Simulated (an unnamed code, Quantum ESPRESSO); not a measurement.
# Band offsets of the CuI/MgSe(110) superlattice, 5 + 5 layers, a = 5.914 Å, part 3 of 8

Aim: valence and conduction offsets of the CuI/MgSe(110) superlattice, 5 + 5 layers, a = 5.914 Å from the line-up of mean potentials.

Quantum ESPRESSO 7.5; plane-wave DFT, LDA, GBRV ultrasoft pseudopotentials; cross-check by the unnamed code with PAW datasets.

So far. Step 3 (SCF with pw.x of bulk CuI): The run needed 19 iterations to bring the estimated error under 1e-07 Ry.

## (4) Band structure of bulk CuI

The density is frozen and the levels are solved along a path.

a.bands.in reads:

```
&control
  prefix = 'a.bands'
  outdir = './out'
  pseudo_dir = './pseudo'
  calculation = 'bands'
/
&system
  ibrav = 0
  nat = 4
  ntyp = 2
  ecutwfc = 40
  ecutrho = 200
  occupations = 'smearing'
  smearing = 'fd'
  degauss = 0.002
  nbnd = 34
/
&electrons
  conv_thr = 1e-07
  mixing_beta = 0.5
  electron_maxstep = 120
/
ATOMIC_SPECIES
  Cu  63.5460  cu_lda_v1.2.uspp.F.UPF
  I   126.9045  i_lda_v1.uspp.F.UPF
CELL_PARAMETERS angstrom
  5.91400000000000 0.00000000000000 0.00000000000000
  0.00000000000000 4.18182950393724 0.00000000000000
  0.00000000000000 0.00000000000000 4.18182950393724
ATOMIC_POSITIONS crystal
  Cu  0.000000000000 0.000000000000 0.000000000000
  I   0.250000000000 0.500000000000 0.000000000000
  Cu  0.500000000000 0.500000000000 0.500000000000
  I   0.750000000000 0.000000000000 0.500000000000
K_POINTS crystal_b
6
  0.0000000000 0.0000000000 0.0000000000 20
  1.0000000000 0.0000000000 0.0000000000 1
  0.0000000000 0.0000000000 0.0000000000 20
  0.5000000000 0.0000000000 0.5000000000 1
  0.0000000000 0.0000000000 0.0000000000 20
  0.0000000000 0.5000000000 0.5000000000 1
```

Run with:

```sh
cp -r out/a.save out/a.bands.save
cp out/a.xml out/a.bands.xml
OMP_NUM_THREADS=1 mpirun -n 4 pw.x -nk 4 -in a.bands.in > a.bands.out
```

The program printed:

```text
[banner, memory and clock lines left out]
Program PWSCF v.7.5 starts

          URL

     Atomic positions and unit cell read from directory:
     ./out/a.bands.save/

     Found identity + ( -0.5000 -0.5000 -0.5000) symmetry
     This is a supercell, fractional translations are disabled
     Message from routine setup:
     using ibrav=0 with symmetry is DISCOURAGED, use correct ibrav instead

     G-vector sticks info

     bravais-lattice index     =            0
     lattice parameter (alat)  =      11.1758  a.u.
     unit-cell volume          =     697.9279 (a.u.)^3
     number of atoms/cell      =            4
     number of atomic types    =            2
     number of electrons       =        52.00
     number of Kohn-Sham states=           34
     kinetic-energy cutoff     =      40.0000  Ry
     charge density cutoff     =     200.0000  Ry
     Exchange-correlation= SLA  PZ   NOGX NOGC
                           (   1   1   0   0   0   0   0)

     celldm(1)=  11.175840  celldm(2)=   0.000000  celldm(3)=   0.000000
     celldm(4)=   0.000000  celldm(5)=   0.000000  celldm(6)=   0.000000

     crystal axes: (cart. coord. in units of alat)
               a(1) = (   1.000000   0.000000   0.000000 )
               a(2) = (   0.000000   0.707107   0.000000 )
               a(3) = (   0.000000   0.000000   0.707107 )

     reciprocal axes: (cart. coord. in units 2 pi/alat)
               b(1) = (  1.000000  0.000000  0.000000 )
               b(2) = (  0.000000  1.414214  0.000000 )
               b(3) = (  0.000000  0.000000  1.414214 )

     PseudoPot. # 1 for Cu read from file:
     ./pseudo/cu_lda_v1.2.uspp.F.UPF
     Pseudo is Ultrasoft + core correction, Zval = 19.0
     Generated by new atomic code, or converted to UPF format
     Using radial grid of  867 points,  6 beta functions with:
                l(1) =   0
                l(2) =   0
                l(3) =   1
                l(4) =   1
                l(5) =   2
                l(6) =   2
     Q(r) pseudized with  8 coefficients,  rinner =    1.150   1.150   1.150
                                                       1.150   1.150

     PseudoPot. # 2 for I  read from file:
     ./pseudo/i_lda_v1.uspp.F.UPF
     Pseudo is Ultrasoft + core correction, Zval =  7.0
     Generated by new atomic code, or converted to UPF format
     Using radial grid of  893 points,  6 beta functions with:
                l(1) =   0
                l(2) =   0
                l(3) =   1
                l(4) =   1
                l(5) =   2
                l(6) =   2
     Q(r) pseudized with  8 coefficients,  rinner =    1.500   1.500   1.500
                                                       1.500   1.500

     atomic species   valence    mass     pseudopotential
     Cu               19.00    63.54600     Cu( 1.00)
     I                 7.00   126.90450     I ( 1.00)

      8 Sym. Ops. (no inversion) found

   Cartesian axes

     site n.     atom                  positions (alat units)
         1        Cu     tau(   1) = (   0.0000000   0.0000000   0.0000000  )
         2        I      tau(   2) = (   0.2500000   0.3535534   0.0000000  )
         3        Cu     tau(   3) = (   0.5000000   0.3535534   0.3535534  )
         4        I      tau(   4) = (   0.7500000   0.0000000   0.3535534  )

     number of k points=    63  Fermi-Dirac smearing, width (Ry)=  0.0020
                       cart. coord. in units 2pi/alat
        k(    1) = (   0.0000000   0.0000000   0.0000000), wk =   0.0317460
        k(    2) = (   0.0500000   0.0000000   0.0000000), wk =   0.0317460
        k(    3) = (   0.1000000   0.0000000   0.0000000), wk =   0.0317460
        k(    4) = (   0.1500000   0.0000000   0.0000000), wk =   0.0317460
        k(    5) = (   0.2000000   0.0000000   0.0000000), wk =   0.0317460
        k(    6) = (   0.2500000   0.0000000   0.0000000), wk =   0.0317460
        k(    7) = (   0.3000000   0.0000000   0.0000000), wk =   0.0317460
        k(    8) = (   0.3500000   0.0000000   0.0000000), wk =   0.0317460
        k(    9) = (   0.4000000   0.0000000   0.0000000), wk =   0.0317460
        k(   10) = (   0.4500000   0.0000000   0.0000000), wk =   0.0317460
        k(   11) = (   0.5000000   0.0000000   0.0000000), wk =   0.0317460
        k(   12) = (   0.5500000   0.0000000   0.0000000), wk =   0.0317460
        k(   13) = (   0.6000000   0.0000000   0.0000000), wk =   0.0317460
        k(   14) = (   0.6500000   0.0000000   0.0000000), wk =   0.0317460
        k(   15) = (   0.7000000   0.0000000   0.0000000), wk =   0.0317460
        k(   16) = (   0.7500000   0.0000000   0.0000000), wk =   0.0317460
        k(   17) = (   0.8000000   0.0000000   0.0000000), wk =   0.0317460
        k(   18) = (   0.8500000   0.0000000   0.0000000), wk =   0.0317460
        k(   19) = (   0.9000000   0.0000000   0.0000000), wk =   0.0317460
        k(   20) = (   0.9500000   0.0000000   0.0000000), wk =   0.0317460
        k(   21) = (   1.0000000   0.0000000   0.0000000), wk =   0.0317460
        k(   22) = (   0.0000000   0.0000000   0.0000000), wk =   0.0317460
        k(   23) = (   0.0250000   0.0000000   0.0353553), wk =   0.0317460
        k(   24) = (   0.0500000   0.0000000   0.0707107), wk =   0.0317460
        k(   25) = (   0.0750000   0.0000000   0.1060660), wk =   0.0317460
        k(   26) = (   0.1000000   0.0000000   0.1414214), wk =   0.0317460
        k(   27) = (   0.1250000   0.0000000   0.1767767), wk =   0.0317460
        k(   28) = (   0.1500000   0.0000000   0.2121320), wk =   0.0317460
        k(   29) = (   0.1750000   0.0000000   0.2474874), wk =   0.0317460
        k(   30) = (   0.2000000   0.0000000   0.2828427), wk =   0.0317460
        k(   31) = (   0.2250000   0.0000000   0.3181981), wk =   0.0317460
        k(   32) = (   0.2500000   0.0000000   0.3535534), wk =   0.0317460
        k(   33) = (   0.2750000   0.0000000   0.3889087), wk =   0.0317460
        k(   34) = (   0.3000000   0.0000000   0.4242641), wk =   0.0317460
        k(   35) = (   0.3250000   0.0000000   0.4596194), wk =   0.0317460
        k(   36) = (   0.3500000   0.0000000   0.4949747), wk =   0.0317460
        k(   37) = (   0.3750000   0.0000000   0.5303301), wk =   0.0317460
        k(   38) = (   0.4000000   0.0000000   0.5656854), wk =   0.0317460
        k(   39) = (   0.4250000   0.0000000   0.6010408), wk =   0.0317460
        k(   40) = (   0.4500000   0.0000000   0.6363961), wk =   0.0317460
        k(   41) = (   0.4750000   0.0000000   0.6717514), wk =   0.0317460
        k(   42) = (   0.5000000   0.0000000   0.7071068), wk =   0.0317460
        k(   43) = (   0.0000000   0.0000000   0.0000000), wk =   0.0317460
[...]
14.4947  14.4947

          k = 0.0000 0.0000 0.0000 (  2983 PWs)   bands (ev):

  -103.8157-103.8157 -61.6906 -61.6904 -61.6904 -61.6902 -61.6902 -61.6902
    -7.3248  -6.4295   1.1042   3.1039   3.1039   3.1434   3.1435   3.1435
     4.8641   4.9119   4.9119   4.9820   5.0094   5.3325   5.3325   7.1536
     7.1536   7.1536   8.2831   9.6076   9.9329  11.9262  11.9262  11.9262
    15.2385  16.6924

          k = 0.0000 0.0354 0.0354 (  2975 PWs)   bands (ev):

  -103.8157-103.8157 -61.6906 -61.6904 -61.6904 -61.6902 -61.6902 -61.6902
    -7.3200  -6.4294   1.1120   3.0860   3.1014   3.1289   3.1430   3.1430
     4.8634   4.9103   4.9125   4.9751   5.0076   5.3285   5.3452   7.0984
     7.1362   7.1363   8.3594   9.6396   9.9628  11.8863  11.9541  11.9541
    15.2961  16.5785

          k = 0.0000 0.0707 0.0707 (  2961 PWs)   bands (ev):

  -103.8157-103.8157 -61.6906 -61.6904 -61.6904 -61.6902 -61.6902 -61.6902
    -7.3059  -6.4290   1.1353   3.0337   3.0856   3.0940   3.1418   3.1418
     4.8614   4.9055   4.9143   4.9558   5.0056   5.3173   5.3779   6.9656
     7.0855   7.0855   8.5542   9.7342  10.0517  11.7749  12.0362  12.0362
    15.4546  16.3086

          k = 0.0000 0.1061 0.1061 (  2961 PWs)   bands (ev):

  -103.8157-103.8157 -61.6906 -61.6904 -61.6904 -61.6902 -61.6902 -61.6902
    -7.2826  -6.4285   1.1738   2.9513   3.0154   3.0826   3.1399   3.1399
     4.8581   4.8978   4.9172   4.9307   5.0049   5.3007   5.4204   6.8037
     7.0054   7.0054   8.8150   9.8883  10.1965  11.6115  12.1687  12.1687
    15.6330  15.9556

          k = 0.0000 0.1414 0.1414 (  2965 PWs)   bands (ev):

  -103.8157-103.8157 -61.6905 -61.6904 -61.6904 -61.6903 -61.6902 -61.6902
    -7.2505  -6.4278   1.2267   2.8449   2.9208   3.0681   3.1373   3.1373
     4.8539   4.8874   4.9063   4.9212   5.0048   5.2809   5.4645   6.6389
     6.9012   6.9013   9.1091  10.0967  10.3927  11.4171  12.3460  12.3460
    15.4405  15.5532

          k = 0.0000 0.1768 0.1768 (  2951 PWs)   bands (ev):

  -103.8157-103.8157 -61.6905 -61.6904 -61.6904 -61.6903 -61.6902 -61.6902
    -7.2101  -6.4270   1.2927   2.7219   2.8052   3.0521   3.1342   3.1342
     4.8491   4.8745   4.8855   4.9261   5.0050   5.2607   5.5052   6.4813
     6.7792   6.7792   9.4162  10.3531  10.6339  11.2081  12.5622  12.5622
    15.0571  15.1232

          k = 0.0000 0.2121 0.2121 (  2969 PWs)   bands (ev):

  -103.8157-103.8157 -61.6905 -61.6904 -61.6904 -61.6903 -61.6902 -61.6902
    -7.1620  -6.4263   1.3700   2.5899   2.6727   3.0361   3.1306   3.1307
     4.8442   4.8598   4.8689   4.9319   5.0053   5.2419   5.5398   6.3340
     6.6451   6.6451   9.7197  10.6493  10.9111  10.9966  12.8112  12.8112
    14.6836  14.6938

          k = 0.0000 0.2475 0.2475 (  2977 PWs)   bands (ev):

  -103.8157-103.8157 -61.6905 -61.6904 -61.6904 -61.6903 -61.6903 -61.6902
    -7.1072  -6.4256   1.4547   2.4574   2.5276   3.0217   3.1269   3.1269
     4.8396   4.8439   4.8567   4.9384   5.0056   5.2262   5.5671   6.1970
     6.5042   6.5042  10.0016  10.7905  10.9740  11.2117  13.0880  13.0880
    14.1789  14.2529

          k = 0.0000 0.2828 0.2828 (  2975 PWs)   bands (ev):

  -103.8157-103.8157 -61.6905 -61.6904 -61.6904 -61.6903 -61.6903 -61.6903
    -7.0466  -6.4250   1.5398   2.3356   2.3741   3.0103   3.1231   3.1231
     4.8273   4.8359   4.8483   4.9455   5.0058   5.2145   5.5867   6.0686
     6.3609   6.3609  10.2413  10.5956  11.3068  11.5130  13.3880  13.3880
    13.7093  13.8569

          k = 0.0000 0.3182 0.3182 (  2967 PWs)   bands (ev):

  -103.8157-103.8157 -61.6905 -61.6904 -61.6904 -61.6903 -61.6903 -61.6903
    -6.9814  -6.4247   1.6103   2.2164   2.2420   3.0030   3.1194   3.1195
     4.8109   4.8335   4.8434   4.9529   5.0060   5.2073   5.5984   5.9471
     6.2190   6.2190  10.3964  10.4368  11.5988  11.7670  13.3349  13.5456
    13.7076  13.7077

          k = 0.0000 0.3536 0.3536 (  2971 PWs)   bands (ev):

  -103.8157-103.8157 -61.6905 -61.6904 -61.6904 -61.6903 -61.6903 -61.6903
    -6.9130  -6.4245   1.6397   2.0584   2.2046   3.0005   3.1160   3.1160
     4.7955   4.8327   4.8418   4.9605   5.0061   5.2049   5.6023   5.8308
     6.0815   6.0815  10.2480  10.5214  11.7310  11.8763  13.1752  13.4171
    14.0439  14.0439

          k = 0.0000 0.3889 0.3889 (  2975 PWs)   bands (ev):

  -103.8157-103.8157 -61.6905 -61.6904 -61.6904 -61.6903 -61.6903 -61.6903
    -6.8428  -6.4247   1.6103   1.9036   2.2419   3.0030   3.1129   3.1130
     4.7822   4.8335   4.8434   4.9682   5.0060   5.2073   5.5984   5.7185
     5.9510   5.9510  10.1031  10.5445  11.5988  11.7670  13.3349  13.5456
    14.2669  14.3943

          k = 0.0000 0.4243 0.4243 (  2987 PWs)   bands (ev):

  -103.8157-103.8157 -61.6905 -61.6905 -61.6904 -61.6903 -61.6903 -61.6903
    -6.7726  -6.4250   1.5398   1.7553   2.3355   3.0103   3.1103   3.1104
     4.7717   4.8359   4.8483   4.9756   5.0058   5.2145   5.5867   5.6097
     5.8293   5.8294   9.9775  10.5069  11.3068  11.5130  13.7093  13.8569
    14.5017  14.7565

          k = 0.0000 0.4596 0.4596 (  2977 PWs)   bands (ev):

  -103.8157-103.8157 -61.6906 -61.6905 -61.6904 -61.6904 -61.6903 -61.6903
    -6.7042  -6.4256   1.4547   1.6163   2.4574   3.0217   3.1083   3.1083
     4.7653   4.8396   4.8567   4.9827   5.0056   5.2262   5.5043   5.5671
     5.7184   5.7184   9.8719  10.4300  10.9740  11.2117  14.1789  14.2529
    14.8049  15.1282

          k = 0.0000 0.4950 0.4950 (  2981 PWs)   bands (ev):

  -103.8157-103.8157 -61.6906 -61.6905 -61.6904 -61.6904 -61.6903 -61.6903
    -6.6395  -6.4263   1.3700   1.4895   2.5898   3.0361   3.1066   3.1066
     4.7637   4.8442   4.8689   4.9893   5.0053   5.2419   5.4030   5.5398
     5.6195   5.6195   9.7860  10.3337  10.6493  10.9111  14.6836  14.6938
    15.1490  15.5063

          k = 0.0000 0.5303 0.5303 (  2979 PWs)   bands (ev):

  -103.8157-103.8157 -61.6906 -61.6905 -61.6904 -61.6904 -61.6903 -61.6903
    -6.5804  -6.4270   1.2928   1.3773   2.7219   3.0521   3.1055   3.1055
     4.7680   4.8491   4.8855   4.9951   5.0050   5.2607   5.3067   5.5052
     5.5339   5.5339   9.7194  10.2327  10.3531  10.6339  15.1232  15.2307
    15.5096  15.8868

          k = 0.0000 0.5657 0.5657 (  3002 PWs)   bands (ev):

  -103.8157-103.8157 -61.6906 -61.6905 -61.6904 -61.6904 -61.6904 -61.6903
    -6.5289  -6.4278   1.2267   1.2820   2.8449   3.0681   3.1047   3.1047
     4.7788   4.8539   4.9063   5.0001   5.0048   5.2169   5.2809   5.4625
     5.4625   5.4645   9.6707  10.0967  10.1371  10.3927  15.5532  15.7722
    15.8636  16.2628

          k = 0.0000 0.6010 0.6010 (  2998 PWs)   bands (ev):

  -103.8157-103.8157 -61.6906 -61.6906 -61.6904 -61.6904 -61.6904 -61.6903
    -6.4867  -6.4285   1.1738   1.2056   2.9512   3.0826   3.1042   3.1043
     4.7967   4.8581   4.9307   5.0041   5.0049   5.1351   5.3006   5.4061
     5.4061   5.4204   9.6382   9.8883  10.0541  10.1965  15.9556  16.1870
    16.2970  16.6220

          k = 0.0000 0.6364 0.6364 (  3002 PWs)   bands (ev):

  -103.8157-103.8157 -61.6906 -61.6906 -61.6904 -61.6904 -61.6904 -61.6903
    -6.4553  -6.4290   1.1354   1.1497   3.0336   3.0940   3.1040   3.1040
     4.8212   4.8614   4.9558   5.0056   5.0070   5.0635   5.3173   5.3653
     5.3653   5.3779   9.6192   9.7342   9.9892  10.0517  16.3086  16.4524
    16.7700  16.9409

          k = 0.0000 0.6718 0.6718 (  3024 PWs)   bands (ev):

  -103.8157-103.8157 -61.6906 -61.6906 -61.6904 -61.6904 -61.6904 -61.6903
    -6.4360  -6.4294   1.1120   1.1157   3.0859   3.1014   3.1039   3.1039
     4.8486   4.8634   4.9751   5.0072   5.0076   5.0088   5.3285   5.3407
     5.3407   5.3452   9.6101   9.6396   9.9474   9.9628  16.5785  16.6297
    17.1266  17.1762

          k = 0.0000 0.7071 0.7071 (  3048 PWs)   bands (ev):

  -103.8157-103.8157 -61.6906 -61.6906 -61.6904 -61.6904 -61.6904 -61.6903
    -6.4295  -6.4295   1.1042   1.1042   3.1039   3.1039   3.1039   3.1039
     4.8641   4.8641   4.9820   4.9820   5.0094   5.0094   5.3324   5.3325
     5.3325   5.3325   9.6076   9.6076   9.9329   9.9329  16.6924  16.6924
    17.2663  17.2663

     XML data file, pseudopotentials, collected wavefunctions

```

Read from the output:

```
valence top, on the run's zero       : 7.154 eV
conduction bottom, on the run's zero : 8.283 eV
gap by band count                    : 1.129 eV
```

Band numbers count within the set of bands kept for display; the cell holds two formula units, so the X point along 001 folds onto the zone centre. The electronic bands at the labelled points (eV, zero at the Fermi level, which the smearing puts inside the gap; v1 is the highest filled band, c1 the lowest empty one):

| point | v4 | v3 | v2 | v1 | c1 | c2 | c3 | c4 |
| --- | --- | --- | --- | --- | --- | --- | --- | --- |
| L | -1.44 | -1.44 | -1.44 | -1.44 | 1.49 | 1.49 | 4.76 | 4.76 |
| halfway | -2.14 | -1.97 | -1.04 | -1.04 | 1.66 | 2.48 | 4.10 | 4.79 |
| Γ | -2.41 | -0.59 | -0.59 | -0.59 | 0.54 | 1.86 | 2.19 | 4.18 |
| halfway | -2.14 | -1.91 | -1.66 | -1.66 | 2.50 | 2.78 | 3.99 | 4.13 |
| X | -2.41 | -2.41 | -2.41 | -2.41 | 1.86 | 1.86 | 2.19 | 2.19 |

## (5) Potential by pp.x of bulk CuI

plot_num = 11 writes the bare and Hartree potential, whose mean serves as the common reference.

a.pot.in reads:

```
&inputpp
  prefix = 'a'
  outdir = './out'
  filplot = 'a.pot.dat'
  plot_num = 11
/
```

Run with:

```sh
OMP_NUM_THREADS=1 mpirun -n 4 pp.x -in a.pot.in > a.pot.out
```

The program printed:

```text
[banner, memory and clock lines left out]
Program POST-PROC v.7.5 starts

          URL

     ./out/a.save/

     IMPORTANT: XC functional enforced from input :
     Exchange-correlation= PZ
                           (   1   1   0   0   0   0   0)
     Any further DFT definition will be discarded
     Please, verify this is what you really want

     Check: negative core charge=   -0.000003

     Calling punch_plot, plot_num =  11
     Writing data to file  a.pot.dat
     Message from routine chdens:
     namelist plot not found or invalid, exiting
```

Electrostatic potential energy of an electron; zero at the Fermi level, which the smearing puts inside the gap. Table of potential energy, planar mean by z:

z (Å), potential energy, planar mean (eV) and a bar from the least value:
```
     0.00      -12.8 
     0.12      -12.3 #
     0.23      -10.9 ####
     0.46       -6.6 ###############
     0.58       -4.3 ####################
     0.70       -2.4 ########################
     0.81       -1.1 ###########################
     0.93       -0.2 #############################
     1.16       -0.2 #############################
     1.28       -1.1 ###########################
     1.39       -2.4 ########################
     1.51       -4.3 ####################
     1.63       -6.6 ###############
     1.86      -10.9 ####
     1.97      -12.3 #
     2.09      -12.8 
     2.21      -12.3 #
     2.44       -8.9 #########
     2.56       -6.6 ###############
     2.67       -4.3 ####################
     2.79       -2.4 ########################
     2.90       -1.1 ###########################
     3.14        0.1 ##############################
     3.25       -0.2 #############################
     3.37       -1.1 ###########################
     3.48       -2.4 ########################
     3.60       -4.3 ####################
     3.83       -8.9 #########
     3.95      -10.9 ####
     4.07      -12.3 #
```

## (6) Macroscopic average of bulk CuI

A running mean over one period damps the atomic wiggles and leaves the mean of this pseudopotential's potential.

a.avg.in reads:

```
1
a.pot.dat
1.0
40
3
7.9025124623
```

Run with:

```sh
OMP_NUM_THREADS=1 average.x < a.avg.in > a.avg.out
```

The program printed:

```text
[banner, memory and clock lines left out]
Program AVERAGE v.7.5 starts

          URL

     Reading header from file  a.pot.dat
     Reading data from file  a.pot.dat
     Output written to file avg.dat

[...]
```

Numbers from this step:

```
average.x's running mean over the crystal, on the run's own zero                  : 1.855 eV
mean potential by an exact Fourier window over the crystal, on the run's own zero : 1.855 eV
```

Electrostatic potential energy of an electron; zero at the Fermi level, which the smearing puts inside the gap; window 4.1818 Å. The potential energy, running mean stays at -5.89 eV for z from 0 to 4.08 Å.

[end of part 3 of 8]

[Logs are printed without paths, hosts, clocks, repeated set-up lines and the standing remarks that a program may print on its own settings, such as how far it seeks lower states.]

[Hosts, paths, dates, database ids (printed as entryN), source tags and the programs' standing remarks are cut or masked in the printed files.]

[Maps of the electrostatic potential energy from the unnamed code leave out the sawtooth potential of an applied field or a dipole correction, so their vacuum need not be flat; planar profiles and work functions include it.]
